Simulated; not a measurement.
# Lattice dynamics of NaCSeN (built on the sites of a database entry of NaCNO), part 2 of 2

Wanted: vibrations and spectra of NaCSeN (built on the sites of a database entry of NaCNO); the cell is already relaxed. After the zone centre comes a 3×3×3 q mesh on a 6×6×6 k mesh.

DFT PBEsol, scalar-relativistic, plane waves, PAW.

So far. Step 2 (Linear response at the zone centre): Before it was imposed, the acoustic sum rule was missed by 2.4e-4 eV/Å² and the charge sum rule by 0.0015 e. Small misses are needed for a sound result but don't prove that mesh and cutoff are converged. The lowest optical mode is real, 47.3 cm⁻¹.

The structure was built from a prototype and need not be the compound's stable phase.

### Step 3. Response at finite wavevector

Stability and thermal properties need the whole zone. Linear response on a 3×3×3 q mesh gives force constants as far as a supercell of that size would, and the tensors from the zone-centre run are typed in so that the long-range dipole term is interpolated apart.

input.yaml

```yaml
crystal:
  lattice:
    - [2.1062654337, 1.2160529151, 5.627016546]
    - [-2.1062654337, 1.2160529151, 5.627016546]
    - [0.0, -2.4321058303, 5.627016546]
  atoms:
    - { symbol: Na, position: [0.522886027, 0.522886027, 0.522886027] }
    - { symbol: C, position: [-0.0156782734, -0.0156782734, -0.0156782734] }
    - { symbol: "N", position: [0.9138691333, 0.9138691333, 0.9138691333] }
    - { symbol: Se, position: [0.0889231133, 0.0889231133, 0.0889231133] }
kpoints:
  mp_grid: { grid: [6, 6, 6] }
hamiltonian:
  xc: pbesol
scf:
  occupations: { method: fixed }
output:
  eigenvalues: true
phonons:
  method: dfpt
  qmesh: [3, 3, 3]
  temperatures: { t_max: 1000, t_step: 50 }
  qpath:
    path:
      - [[0.0, 0.0, 0.0], [-0.5, -0.5, -0.5], [-0.5, -0.19780227, -0.80219773]]
      - [[-0.19780227, 0.19780227, -0.5], [0.0, 0.0, -0.5], [0.0, 0.0, 0.0], [0.0, 0.34890114, -0.34890114]]
      - [[-0.34890114, 0.0, -0.65109886], [-0.5, 0.0, -0.5], [0.0, 0.0, 0.0]]
    npoints: 10
  non_analytic_term:
    high_frequency_dielectric_tensor: [[2.4636, 0.0, 0.0], [0.0, 2.4636, 0.0], [0.0, 0.0, 3.9348]]
    born_effective_charges:
      - { species: Na, tensor: [[1.1066, 0.0, 0.0], [0.0, 1.1066, 0.0], [0.0, 0.0, 1.5445]] }
      - { species: C, tensor: [[-0.2745, 0.0, 0.0], [0.0, -0.2745, 0.0], [0.0, 0.0, 2.561]] }
      - { species: "N", tensor: [[-0.5862, 0.0, 0.0], [0.0, -0.5862, 0.0], [0.0, 0.0, -2.6128]] }
      - { species: Se, tensor: [[-0.2459, 0.0, 0.0], [0.0, -0.2459, 0.0], [0.0, 0.0, -1.4927]] }
    source: "zone-centre run at this cell"
```

On the command line:

```
> dft run input.yaml --threads 4 --pin off --max-ram 14336MiB --backend cpu --events-out ev --progress --plain --runs-dir out
```

Numbers of over 12 decimals in the logs are rounded to 6 here.

The program printed:

```text
Warning: phonons: the dynamical matrix that this run interpolates holds no multipole term above the dipole-dipole one, and a site of this crystal is no centre of inversion, so its interpolated transverse optical and acoustic branches and sound speeds can stay off near Gamma, and the density of states and the thermodynamics with them. What a run solves at a wave vector of phonons.qpoints, Gamma apart, where the deck admits one, is free of this, and under fd what a larger phonons.supercell samples
[...]
Crystal: 4 atoms, lattice volume = 86.476 Å³
Basis set: ecut = 420 eV, 1687 PW (Γ), exchange–correlation on 90×90×90 points (8 copies of the dense FFT grid, shifted against one another)
Bands: 21, of which v1, the nominal top of the filled ones, is band 17 counted from 1 (16 counted from 0)
Symmetry: 6 space group operations
k-points: 32 of 216 (time reversal used)
[...]
SCF iter   1: F=—  HF=-7525.725780 eV  |F-HF|=—  |Δ(HF+E_count)|=         —  Δρ=3.46e-3  dr2=8.19e-3  ethr=1.77e-3  ⟨swp⟩=5.0  Hψ=2731  notcnv=0  defer=58
[...]
SCF iter  11: F=-7525.725642 eV  HF=-7525.725642 eV  |F-HF|=1.09e-11  |Δ(HF+E_count)|=  7.19e-11  Δρ=7.41e-8  dr2=5.34e-12  ethr=1.00e-12  ⟨swp⟩=7.9  Hψ=3781  notcnv=0
SCF 1 converged in 11 iterations: F = -7525.725642 eV  dr2 = 5.34e-12
[...]
NSCF: frozen V_eff on 32 k-points
[...]
DFPT response loops at q = (0, 0, 0) (fractional): preconditioner auto → none (the input reference at scf.mixing.eps_inf says where Resta's filter doesn't serve); β = 0.50; Broyden in place of MSR1
[...]
SCF converged after 11 iterations
Free energy (F): -7525.725642 eV
[...]
Internal energy: -7525.725642 eV  (E = F + TS)
E sigma→0 (E₀):  -7525.725642 eV
Fermi energy:    2.428754 eV
[...]
--- Band table (eV; the first three rows and the last of 32) ---
  k-point 0: bands = [... 13 lower, -1.5449, -1.3878, 2.1557, 2.1557, 5.5104, 7.2419, 7.4115, 7.4115]
  k-point 1: bands = [... 13 lower, -1.5749, -1.4415, 1.7759, 2.0454, 5.7810, 7.0502, 7.4209, 7.8095]
  k-point 2: bands = [... 13 lower, -1.6342, -1.5598, 1.2208, 1.8413, 5.8075, 6.9725, 7.4330, 8.5885]
  k-point 31: bands = [... 13 lower, -1.6011, -1.6011, 2.4288, 2.4288, 6.3784, 6.8773, 6.8773, 7.8015]
--- Phonons (Γ-DFPT): 8 representative perturbations + reference (Σ response iterations 28) ---
  ASR residual: 6.300e-5 → 0.000e0 eV/Å²; symmetrization residual: 2.004e-6 eV/Å²
  ASR residual per site (eV/Å²): 6.30e-5 1.41e-5 3.73e-5 8.85e-6
[...]
--- Phonons (arbitrary-q DFPT): 6 irreducible q on the 3×3×3 mesh ---
  q = [0.0000, 0.0000, 0.0000] (star 1, of the zone-centre solve; hermiticity 3.52e-8, symmetrization 3.50e-12): -0.00 -0.00 -0.00 47.28 47.28 127.91 139.09 139.09 423.34 423.34 620.47 2019.41
  q = [0.0000, 0.0000, 0.3333] (star 6, 12 solved perturbations on 126 of 216 k-point pairs; hermiticity 5.86e-8, symmetrization 1.04e-14): -28.97 33.84 58.97 63.05 110.36 128.65 141.57 184.60 425.19 425.93 616.74 2003.84
  q = [0.0000, 0.3333, 0.3333] (star 6, 8 solved perturbations in 1368 linear systems a pass and spin channel, the states on 216 of 216 k-point pairs; hermiticity 6.40e-8, symmetrization 3.51e-11): 17.90 39.33 49.58 88.81 104.93 126.51 141.43 165.05 417.79 430.53 615.80 2009.58
[...]
sum rule: each row above includes the acoustic sum rule's correction from the zone centre's row sums; it moved no ω² by more than (0.86 cm⁻¹)²
  mesh force constants: q→R imaginary residual 0.00e0; ASR residual 6.300e-5 → 0.000e0 eV/Å²; symmetrization residual 4.129e-14 eV/Å²
  interpolated dispersion: 74 rows × 12 modes
  density of states and harmonic sums: on the 18×18×18 q-mesh, interpolated from the force constants of a 3×3×3 supercell (with the dipole–dipole term of supplied tensors)
  largest difference from the sums on the solved wave vectors: F 1.10e-1 eV, S 1.37e-4 and C_V 2.72e-5 eV/K
  zero-point energy: 0.261194 eV/cell   skipped modes (ω ≤ 0): 267, of them read as no rigid motion or as one in doubt: 264 (3.870e-1 modes/cell left out, lowest -31.79 cm⁻¹)   left out of the sums: 3.23e-2 of the cell's modes: C_V's classical limit lies that fraction below 3 k_B per atom; for a crystal, a wire or a layer, F and S can be off by more, and a phonons.interpolated_qmesh denser along its periods is the remedy for the sampling
```

Elapsed: 6.9 min, on 4 threads of Arm Neoverse V2, shared host; peak memory 1.3 GiB.

This step gave:

```yaml
sum_rule_residual_before_enforcement: 6.30e-5 eV/Å²
lowest_frequency_on_the_path: -29.94 cm⁻¹
highest_frequency_on_the_path_or_at_a_solved_wavevector: 2056 cm⁻¹
lowest_mode_on_the_q_mesh_acoustic_modes_at_gamma_apart: -28.97 cm⁻¹
```

Frequencies (cm⁻¹) solved at each irreducible wavevector; negative means imaginary. Frequencies by wavevector, by row:

| q in reciprocal lattice units | star | mode 1 | mode 2 | mode 3 | mode 4 | mode 10 | mode 11 | mode 12 |
| --- | --- | --- | --- | --- | --- | --- | --- | --- |
| 0 0 0 | 1 | 0 | 0 | 0 | 47.3 | 423.3 | 620.5 | 2019 |
| 0 0 0.3333 | 6 | -29 | 33.8 | 59 | 63 | 425.9 | 616.7 | 2004 |
| 0 0.3333 0.3333 | 6 | 17.9 | 39.3 | 49.6 | 88.8 | 430.5 | 615.8 | 2010 |
| 0 0.3333 -0.3333 | 6 | 36.8 | 46.8 | 55.7 | 98.8 | 429.9 | 614.2 | 1997 |
| 0.3333 0.3333 0.3333 | 2 | -18.8 | -18.8 | 70 | 70 | 417.8 | 618.8 | 2055 |
| 0.3333 0.3333 -0.3333 | 6 | -9.8 | 47.3 | 75.9 | 81.6 | 424.9 | 615.1 | 2015 |

Interpolated from a 3×3×3 q mesh, with the LO-TO term (at Γ the limit along the path; where Γ stands inside the path, tables give the limit on arrival). The phonon branches at the labelled points (cm⁻¹):

| point | branch 1 | branch 2 | branch 3 | branch 4 | branch 9 | branch 10 | branch 11 | branch 12 |
| --- | --- | --- | --- | --- | --- | --- | --- | --- |
| Γ | 0 | 0 | 0 | 47 | 423 | 423 | 620 | 2056 |
| halfway | -19 | -19 | 59 | 65 | 420 | 420 | 620 | 2056 |
| T | -17 | -17 | 73 | 73 | 416 | 416 | 617 | 2055 |
| halfway | 13 | 42 | 78 | 86 | 417 | 423 | 615 | 2026 |
| H2 | 37 | 44 | 60 | 100 | 421 | 430 | 614 | 1999 |
| jump to H0 | 37 | 44 | 60 | 100 | 421 | 430 | 614 | 1999 |
| halfway | 28 | 48 | 54 | 79 | 424 | 428 | 615 | 1997 |
| L | -30 | 49 | 57 | 67 | 426 | 427 | 616 | 1998 |
| halfway | -26 | 21 | 52 | 59 | 425 | 425 | 618 | 2010 |
| Γ | 0 | 0 | 0 | 47 | 423 | 424 | 620 | 2022 |
| halfway | 24 | 27 | 53 | 65 | 425 | 426 | 617 | 2004 |
| S0 | 37 | 46 | 55 | 102 | 421 | 430 | 614 | 1998 |
| jump to S2 | 37 | 46 | 55 | 102 | 421 | 430 | 614 | 1998 |
| halfway | 30 | 45 | 52 | 104 | 417 | 432 | 614 | 2002 |
| F | 20 | 46 | 50 | 100 | 416 | 433 | 614 | 2004 |
| halfway | 16 | 29 | 42 | 76 | 420 | 428 | 617 | 2016 |
| Γ | 0 | 0 | 0 | 47 | 423 | 424 | 620 | 2028 |

The phonon density of states has structure finer than the step of the table below, so its rows give means over 50 cm⁻¹, whole bins alone (the curve runs from -30 to 2070 cm⁻¹). Peaks (cm⁻¹: height): 50.0: 0.064, 150.0: 0.0647, 430.0: 0.0760, 610.0: 0.0472, 2010.0: 0.0278.

Tetrahedra on a 18×18×18 mesh, mean over bins of 20 cm-1. Interpolated from a 3×3×3 q mesh. Table of phonon density of states by wavenumber; means over each step:

| wavenumber (cm⁻¹) | phonon density of states (1/cm⁻¹/cell) |
| --- | --- |
| 0 | 0.0167 |
| 50 | 0.0469 |
| 100 | 0.0392 |
| 150 | 0.0477 |
| 200 | 0.00705 |
| 250 | 0 |
| 300 | 0 |
| 350 | 0 |
| 400 | 0.0198 |
| 450 | 0.0202 |
| 500 | 0 |
| 550 | 0 |
| 600 | 0.0169 |
| 650 | 0.00306 |
| 700 | 0 |
| 750 | 0 |
| 800 | 0 |
| 850 | 0 |
| 900 | 0 |
| 950 | 0 |
| 1000 | 0 |
| 1050 | 0 |
| 1100 | 0 |
| 1150 | 0 |
| 1200 | 0 |
| 1250 | 0 |
| 1300 | 0 |
| 1350 | 0 |
| 1400 | 0 |
| 1450 | 0 |
| 1500 | 0 |
| 1550 | 0 |
| 1600 | 0 |
| 1650 | 0 |
| 1700 | 0 |
| 1750 | 0 |
| 1800 | 0 |
| 1850 | 0 |
| 1900 | 0 |
| 1950 | 5.7e-4 |
| 2000 | 0.0149 |

The partial phonon density of states has structure finer than the step of the table below, so its rows give means over 100 cm⁻¹, whole bins alone (the curve runs from -41.7 to 2128 cm⁻¹). Peaks (cm⁻¹: height): C 94.7: 0.00705, 422.2: 0.0357, 613.2: 0.00739, 2004.9: 0.0120; N 94.7: 0.0178, 422.2: 0.0125, 613.2: 0.0120, 2004.9: 0.00804; Na 149.3: 0.0400; Se 40.1: 0.0316, 613.2: 0.00589.

Phonopy on the run's constants, 15x15x15 mesh, Gaussian sigma 15.5 cm-1. Interpolated from a 3×3×3 q mesh. Table of partial phonon density of states by wavenumber; means over each step; values in 1/cm⁻¹/cell:

| wavenumber (cm⁻¹) | C | N | Na | Se |
| --- | --- | --- | --- | --- |
| 100 | 0.00513 | 0.0126 | 0.0159 | 0.0122 |
| 200 | 3.9e-4 | 0.00108 | 0.0108 | 9.6e-4 |
| 300 | 0 | 0 | 0 | 0 |
| 400 | 0.0136 | 0.00477 | 3.0e-5 | 3.2e-4 |
| 500 | 9.3e-4 | 3.4e-4 | 1.3e-6 | 2.1e-5 |
| 600 | 0.00285 | 0.00460 | 1.1e-5 | 0.00227 |
| 700 | 8.1e-5 | 1.3e-4 | 2.1e-7 | 6.4e-5 |
| 800 | 0 | 0 | 0 | 0 |
| 900 | 0 | 0 | 0 | 0 |
| 1000 | 0 | 0 | 0 | 0 |
| 1100 | 0 | 0 | 0 | 0 |
| 1200 | 0 | 0 | 0 | 0 |
| 1300 | 0 | 0 | 0 | 0 |
| 1400 | 0 | 0 | 0 | 0 |
| 1500 | 0 | 0 | 0 | 0 |
| 1600 | 0 | 0 | 0 | 0 |
| 1700 | 0 | 0 | 0 | 0 |
| 1800 | 0 | 0 | 0 | 0 |
| 1900 | 3.3e-6 | 2.0e-6 | 0 | 0 |
| 2000 | 0.00568 | 0.00378 | 0 | 1.0e-5 |

Symmetry leaves 6 wavevectors to solve. The lowest mode among them, the acoustic zeros apart, lies at q = (0, 0, 0.333) and is imaginary, 29.0i cm⁻¹, so the energy falls along it.

### Step 4. Isotope substitution, element C, natural mass 12.011 amu

An isotope changes the mass and not the force constants, so no new electronic calculation is needed; the shifts show which modes move this element.

The same force constants with the mass of C changed from 12.011 to 13.003 u (phonopy, no LO-TO term). Both lists are sorted by frequency; levels can cross, so a row need not hold one and the same mode. Modes under 3 cm⁻¹ are left out. Isotope shifts, by row, the first 40 of 45 rows:

| q | rank | natural mass (cm⁻¹) | changed mass (cm⁻¹) |
| --- | --- | --- | --- |
| 0 0 0 | 4 | 47.28 | 47 |
| 0 0 0 | 5 | 47.28 | 47 |
| 0 0 0 | 6 | 127.9 | 127.8 |
| 0 0 0 | 7 | 139.1 | 138.8 |
| 0 0 0 | 8 | 139.1 | 138.8 |
| 0 0 0 | 9 | 423.3 | 411.6 |
| 0 0 0 | 10 | 423.3 | 411.6 |
| 0 0 0 | 11 | 620.5 | 613.3 |
| 0 0 0 | 12 | 2019 | 1972 |
| 0 0 0.3333 | 1 | -28.97 | -28.9 |
| 0 0 0.3333 | 2 | 33.83 | 33.73 |
| 0 0 0.3333 | 3 | 58.97 | 58.84 |
| 0 0 0.3333 | 4 | 63.05 | 62.48 |
| 0 0 0.3333 | 5 | 110.4 | 109.6 |
| 0 0 0.3333 | 6 | 128.7 | 128.5 |
| 0 0 0.3333 | 7 | 141.6 | 141.5 |
| 0 0 0.3333 | 8 | 184.6 | 184.1 |
| 0 0 0.3333 | 9 | 425.2 | 413.3 |
| 0 0 0.3333 | 10 | 425.9 | 414.2 |
| 0 0 0.3333 | 11 | 616.7 | 609.5 |
| 0 0 0.3333 | 12 | 2004 | 1957 |
| 0 0.3333 0.3333 | 1 | 17.9 | 17.88 |
| 0 0.3333 0.3333 | 2 | 39.33 | 39.13 |
| 0 0.3333 0.3333 | 3 | 49.58 | 49.57 |
| 0 0.3333 0.3333 | 4 | 88.8 | 88.06 |
| 0 0.3333 0.3333 | 5 | 104.9 | 104 |
| 0 0.3333 0.3333 | 6 | 126.5 | 126.4 |
| 0 0.3333 0.3333 | 7 | 141.4 | 141.3 |
| 0 0.3333 0.3333 | 8 | 165.1 | 164.8 |
| 0 0.3333 0.3333 | 9 | 417.8 | 405.7 |
| 0 0.3333 0.3333 | 10 | 430.5 | 418.9 |
| 0 0.3333 0.3333 | 11 | 615.8 | 608.5 |
| 0 0.3333 0.3333 | 12 | 2010 | 1963 |
| 0 0.3333 -0.3333 | 1 | 36.8 | 36.76 |
| 0 0.3333 -0.3333 | 2 | 46.78 | 46.77 |
| 0 0.3333 -0.3333 | 3 | 55.72 | 55.48 |
| 0 0.3333 -0.3333 | 4 | 98.74 | 97.76 |
| 0 0.3333 -0.3333 | 5 | 112 | 111 |
| 0 0.3333 -0.3333 | 6 | 127.2 | 127 |
| 0 0.3333 -0.3333 | 7 | 147.2 | 147.1 |

A mode of this element alone would shift by -3.89 %. The highest zone-centre frequency without the field goes from 2019.4 to 1972.3 cm⁻¹ (-2.3 %). The product of the frequency ratios over all optical modes at Γ is 0.898; the product rule, (m/m′)^(3k/2) (M′/M)^(3/2) with k = 1 such atoms and M the mass of the cell, gives 0.898.

### Step 5. Another isotope, element N, natural mass 14.007 amu

The same for N, from 14.01 to 15.00 u.

The same force constants with the mass of N changed from 14.007 to 15.000 u (phonopy, no LO-TO term). Both lists are sorted by frequency; levels can cross, so a row need not hold one and the same mode. Modes under 3 cm⁻¹ are left out. Isotope shifts, by row, the first 40 of 45 rows:

| q | rank | natural mass (cm⁻¹) | changed mass (cm⁻¹) |
| --- | --- | --- | --- |
| 0 0 0 | 4 | 47.28 | 46.34 |
| 0 0 0 | 5 | 47.28 | 46.34 |
| 0 0 0 | 6 | 127.9 | 127.8 |
| 0 0 0 | 7 | 139.1 | 138.9 |
| 0 0 0 | 8 | 139.1 | 138.9 |
| 0 0 0 | 9 | 423.3 | 419.6 |
| 0 0 0 | 10 | 423.3 | 419.6 |
| 0 0 0 | 11 | 620.5 | 610.3 |
| 0 0 0 | 12 | 2019 | 1993 |
| 0 0 0.3333 | 1 | -28.97 | -28.73 |
| 0 0 0.3333 | 2 | 33.83 | 33.7 |
| 0 0 0.3333 | 3 | 58.97 | 58.86 |
| 0 0 0.3333 | 4 | 63.05 | 62.09 |
| 0 0 0.3333 | 5 | 110.4 | 108.6 |
| 0 0 0.3333 | 6 | 128.7 | 128 |
| 0 0 0.3333 | 7 | 141.6 | 141.3 |
| 0 0 0.3333 | 8 | 184.6 | 183.9 |
| 0 0 0.3333 | 9 | 425.2 | 421.6 |
| 0 0 0.3333 | 10 | 425.9 | 422.1 |
| 0 0 0.3333 | 11 | 616.7 | 606.7 |
| 0 0 0.3333 | 12 | 2004 | 1977 |
| 0 0.3333 0.3333 | 1 | 17.9 | 17.89 |
| 0 0.3333 0.3333 | 2 | 39.33 | 39.03 |
| 0 0.3333 0.3333 | 3 | 49.58 | 49.51 |
| 0 0.3333 0.3333 | 4 | 88.8 | 86.52 |
| 0 0.3333 0.3333 | 5 | 104.9 | 103.3 |
| 0 0.3333 0.3333 | 6 | 126.5 | 126.4 |
| 0 0.3333 0.3333 | 7 | 141.4 | 141.4 |
| 0 0.3333 0.3333 | 8 | 165.1 | 164.4 |
| 0 0.3333 0.3333 | 9 | 417.8 | 414.6 |
| 0 0.3333 0.3333 | 10 | 430.5 | 426.5 |
| 0 0.3333 0.3333 | 11 | 615.8 | 605.8 |
| 0 0.3333 0.3333 | 12 | 2010 | 1983 |
| 0 0.3333 -0.3333 | 1 | 36.8 | 36.7 |
| 0 0.3333 -0.3333 | 2 | 46.78 | 46.76 |
| 0 0.3333 -0.3333 | 3 | 55.72 | 55.45 |
| 0 0.3333 -0.3333 | 4 | 98.74 | 96.64 |
| 0 0.3333 -0.3333 | 5 | 112 | 110 |
| 0 0.3333 -0.3333 | 6 | 127.2 | 126.5 |
| 0 0.3333 -0.3333 | 7 | 147.2 | 147.1 |

A mode of this element alone would shift by -3.37 %. The highest zone-centre frequency without the field goes from 2019.4 to 1993.1 cm⁻¹ (-1.3 %). The product of the frequency ratios over all optical modes at Γ is 0.913; the product rule, (m/m′)^(3k/2) (M′/M)^(3/2) with k = 1 such atoms and M the mass of the cell, gives 0.913.

### Step 6. Another isotope, element Se, natural mass 78.971 amu

The same for Se, from 78.97 to 81.92 u.

A mode of this element alone would shift by -1.81 %. The highest zone-centre frequency without the field goes from 2019.4 to 2019.4 cm⁻¹ (-0.0 %). The product of the frequency ratios over all optical modes at Γ is 0.980; the product rule, (m/m′)^(3k/2) (M′/M)^(3/2) with k = 1 such atoms and M the mass of the cell, gives 0.979.

### Step 7. Results

```
space group (within 0.01 Å)                             : R3m
volume per atom                                         : 21.6 Å³
gap on the k-mesh                                       : 3.08 eV
highest optical mode at the zone centre (no LO-TO term) : 2019 cm⁻¹
top of the zone-centre spectrum with the field          : 2056 cm⁻¹
lowest optical zone-centre mode                         : 47.3 cm⁻¹
mean high-frequency dielectric constant                 : 2.95
mean static dielectric constant                         : 8.30
largest Born charge (third of the trace)                : -1.26 e
lowest mode on the q mesh (acoustic modes at Γ apart)   : -29.0 cm⁻¹
highest frequency on the path or at a solved wavevector : 2056 cm⁻¹
imaginary modes on the 3×3×3 q mesh                     : yes
```

**Reading.** Modes are clearly imaginary (beyond 10i cm⁻¹) at 2 of the 6 irreducible wavevectors, most at q = (0, 0, 0.333) (29.0i cm⁻¹), so this structure is not a minimum of the energy. Without the field, the optical modes at Γ span 47 to 2019 cm⁻¹. With the macroscopic field of the longitudinal modes the top of the zone-centre spectrum lies at 2056 cm⁻¹, against 2019 cm⁻¹ without it. Lattice motion raises the mean dielectric constant from 2.954 to 8.304. The strongest infrared line is at 2019 cm⁻¹. Averaged over orientations, the strongest Raman line at 532 nm and 300 K is at 47 cm⁻¹, among the modes without the field; their longitudinal partners can be Raman active too. The program warns that the interpolation holds no quadrupole term, so branches close to Γ can be off in this crystal. The starting cell was built on a prototype and not taken from a measurement, so the phase need not exist. These are harmonic frequencies at zero temperature: anharmonic shifts, linewidths and thermal expansion are left out.

[Logs are printed without paths, hosts, clocks, repeated set-up lines and the standing remarks that a program may print on its own settings, such as how far it seeks lower states.]

[Hosts, paths, dates, database ids (printed as entryN), source tags and the programs' standing remarks are cut or masked in the printed files.]
